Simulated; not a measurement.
# Is the response still linear at 0.25 V/Å? H-SiSi-Cl chair under HfGe2As4, AB

The dipole of a slab grows in proportion to a weak field along its normal. Does the weak-field slope carry to a strong field?

How it was computed: unnamed code, plane waves with PAW datasets (the program's set soft_2), PBE-D3(BJ); atoms held at their relaxed places, 18 Å of vacuum, dipole correction, cell area 12.72 Å², 18×18 k-points, smearing 0.05 eV. Without field the slab has no gap over 0.05 eV.

| run | field (V/Å) | dipole (e·Å) |
| --- | --- | --- |
| run 1 | −0.03 | 0.02364 |
| run 2 | 0.00 | 0.06275 |
| run 3 | 0.03 | 0.10178 |
| run 4 | 0.25 | ? |

Q: Estimate the withheld value from the rows shown.

A least-squares line through the 3 rows shown has slope 1.302333 and intercept 0.062723; no row lies more than 0.00003 e·Å off it. A perfect conductor with that slope would be 180.95 × 1.30233 / 12.72 = 18.53 Å thick. At 0.25 it gives 1.302333 × 0.25 + 0.062723 = 0.38831 e·Å, beyond the rows fitted. Rounding and scatter of the rows alone allow about ±0.00022 e·Å there.

The run itself gives 0.38190 e·Å: a miss of −0.00641 e·Å. That is 2.0 % of the induced dipole, a small departure from the straight line.

Caveats: Ions are held, so this is the electronic response. Of the series that stay linear within 1 %, this collection keeps about one in seven, and it keeps all that bend. With a small gap or none the response hangs on mesh and smearing, which were not varied here. Spin-orbit coupling is left out, which changes the bands of elements this heavy.

Measured cost of this study's runs, whether or not they are used above (HfSi2Ge2As4HCl, 11 atoms, cutoff 420 eV), all on 4 threads of Intel Xeon Platinum 8375C at 2.90GHz (Ice Lake), shared host:

| run | level | k-mesh | runs | wall time |
| --- | --- | --- | --- | --- |
| cell relaxation | PBE-D3(BJ) | 12×12×1 | 1 | 4 min |
| SCF, bands and DOS | PBE-D3(BJ) | 18×18×1 | 2 | 83 to 85 s each |
| SCF and bands | PBE-D3(BJ) | 18×18×1 | 4 | 56 to 61 s each |
| SCF and bands | PBE, spin-orbit | 12×12×1 | 2 | 4.3 to 4.9 min each |
